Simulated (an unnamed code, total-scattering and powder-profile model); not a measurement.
# Reading a pair distribution function

The sample is crystalline KAl3. Simulated PDF in the usual small-box form: Gaussian pair peaks weighted by bi bj/⟨b⟩² (atomic numbers for X-rays), the baseline −4πρ₀r, resolution damping and a Fourier cut at Qmax. Settings: neutron weights, Uiso K 0.0068, Al 0.0078 Å², Qmax 35 Å⁻¹, Qdamp 0.017 Å⁻¹, Qbroad 0.02 Å⁻¹, δ₂ 1 Å², r up to 15.0 Å.

```json
{"r (Å)": "0.90", "G (Å⁻²)": "-0.40"}
{"r (Å)": "1.05", "G (Å⁻²)": "-0.46"}
{"r (Å)": "1.35", "G (Å⁻²)": "-0.59"}
{"r (Å)": "1.50", "G (Å⁻²)": "-0.66"}
{"r (Å)": "1.65", "G (Å⁻²)": "-0.72"}
{"r (Å)": "1.95", "G (Å⁻²)": "-0.86"}
{"r (Å)": "2.10", "G (Å⁻²)": "-0.92"}
{"r (Å)": "2.40", "G (Å⁻²)": "-0.99"}
{"r (Å)": "2.55", "G (Å⁻²)": "0.10"}
{"r (Å)": "2.70", "G (Å⁻²)": "3.60"}
{"r (Å)": "3.00", "G (Å⁻²)": "-0.69"}
{"r (Å)": "3.15", "G (Å⁻²)": "-1.36"}
{"r (Å)": "3.30", "G (Å⁻²)": "-1.36"}
{"r (Å)": "3.60", "G (Å⁻²)": "1.47"}
{"r (Å)": "3.75", "G (Å⁻²)": "1.31"}
{"r (Å)": "3.90", "G (Å⁻²)": "2.31"}
{"r (Å)": "4.20", "G (Å⁻²)": "-1.40"}
{"r (Å)": "4.35", "G (Å⁻²)": "-0.68"}
{"r (Å)": "4.65", "G (Å⁻²)": "-1.69"}
{"r (Å)": "4.80", "G (Å⁻²)": "-1.22"}
{"r (Å)": "4.95", "G (Å⁻²)": "0.02"}
{"r (Å)": "5.25", "G (Å⁻²)": "-0.41"}
{"r (Å)": "5.40", "G (Å⁻²)": "-1.41"}
{"r (Å)": "5.55", "G (Å⁻²)": "-0.99"}
{"r (Å)": "5.85", "G (Å⁻²)": "4.49"}
{"r (Å)": "6.00", "G (Å⁻²)": "2.77"}
{"r (Å)": "6.15", "G (Å⁻²)": "-1.30"}
{"r (Å)": "6.45", "G (Å⁻²)": "-2.12"}
{"r (Å)": "6.60", "G (Å⁻²)": "0.51"}
{"r (Å)": "6.90", "G (Å⁻²)": "0.51"}
{"r (Å)": "7.05", "G (Å⁻²)": "-1.92"}
{"r (Å)": "7.20", "G (Å⁻²)": "-1.01"}
{"r (Å)": "7.50", "G (Å⁻²)": "-0.75"}
{"r (Å)": "7.65", "G (Å⁻²)": "-0.45"}
{"r (Å)": "7.80", "G (Å⁻²)": "-0.93"}
{"r (Å)": "8.10", "G (Å⁻²)": "0.96"}
{"r (Å)": "8.25", "G (Å⁻²)": "0.23"}
{"r (Å)": "8.40", "G (Å⁻²)": "0.92"}
{"r (Å)": "8.70", "G (Å⁻²)": "1.65"}
{"r (Å)": "8.85", "G (Å⁻²)": "1.53"}
{"r (Å)": "9.00", "G (Å⁻²)": "0.39"}
{"r (Å)": "9.30", "G (Å⁻²)": "0.68"}
{"r (Å)": "9.45", "G (Å⁻²)": "-0.15"}
{"r (Å)": "9.75", "G (Å⁻²)": "-1.53"}
{"r (Å)": "9.90", "G (Å⁻²)": "-2.89"}
{"r (Å)": "10.05", "G (Å⁻²)": "-3.20"}
{"r (Å)": "10.35", "G (Å⁻²)": "0.62"}
{"r (Å)": "10.50", "G (Å⁻²)": "2.81"}
{"r (Å)": "10.65", "G (Å⁻²)": "3.14"}
{"r (Å)": "10.95", "G (Å⁻²)": "-1.37"}
{"r (Å)": "11.10", "G (Å⁻²)": "-0.69"}
{"r (Å)": "11.25", "G (Å⁻²)": "-0.02"}
{"r (Å)": "11.55", "G (Å⁻²)": "0.72"}
{"r (Å)": "11.70", "G (Å⁻²)": "0.17"}
{"r (Å)": "12.00", "G (Å⁻²)": "-0.90"}
{"r (Å)": "12.15", "G (Å⁻²)": "-0.73"}
{"r (Å)": "12.30", "G (Å⁻²)": "1.87"}
{"r (Å)": "12.60", "G (Å⁻²)": "-2.04"}
{"r (Å)": "12.75", "G (Å⁻²)": "-1.81"}
{"r (Å)": "12.90", "G (Å⁻²)": "-1.34"}
{"r (Å)": "13.20", "G (Å⁻²)": "-0.98"}
{"r (Å)": "13.35", "G (Å⁻²)": "0.18"}
{"r (Å)": "13.50", "G (Å⁻²)": "-0.16"}
{"r (Å)": "13.80", "G (Å⁻²)": "2.33"}
{"r (Å)": "13.95", "G (Å⁻²)": "2.06"}
{"r (Å)": "14.25", "G (Å⁻²)": "2.95"}
{"r (Å)": "14.40", "G (Å⁻²)": "1.53"}
{"r (Å)": "14.55", "G (Å⁻²)": "-0.57"}
{"r (Å)": "14.85", "G (Å⁻²)": "-3.24"}
{"r (Å)": "15.00", "G (Å⁻²)": "-1.65"}
```

**Question.** Assign the peaks at low r and give the coordination.

| maximum (Å) | G (Å⁻²) | heaviest pairs near it |
| --- | --- | --- |
| 2.75 | 4.1 | Al–Al 2.737 to 2.789 Å, 6 per Al on average |
| 3.90 | 2.3 | K–Al 3.911 Å, 6 per K on average; Al–Al 3.908 Å, 2 per Al on average |

Weights bi bj/⟨b⟩² an atom pair: K–K 1.10, K–Al 1.03, Al–Al 0.97.

Some elements scatter nearly alike (K and Al), so their split among the neighbours comes from the model, not from G(r).

Below the shortest distance G follows −4πρ₀r with ρ₀ = 0.0350 Å⁻³, a slope of -0.440 Å⁻³. The cut at Qmax adds ripples of period 2π/Qmax = 0.18 Å.

The structure:

Space group P6_3/mmc (no. 194), a = 7.7233 Å, c = 4.4271 Å.

```
site  atom       x       y    z
  2d     K     1/3     2/3  3/4
  6h    Al  0.1204  0.8796  1/4
```

A made-up structure: cell and coordinates come from a r2SCAN relaxation of a made-up starting structure.

The run (unnamed code, cell relaxation, r2SCAN, KAl3, 8 atoms, k-mesh 5×5×5, cutoff 500 eV) took 61 s on 4 threads of Arm Neoverse N1, shared host.

[Logs are printed without paths, hosts, clocks, repeated set-up lines and the standing remarks that a program may print on its own settings, such as how far it seeks lower states.]

[A formula made up here can match a known compound.]
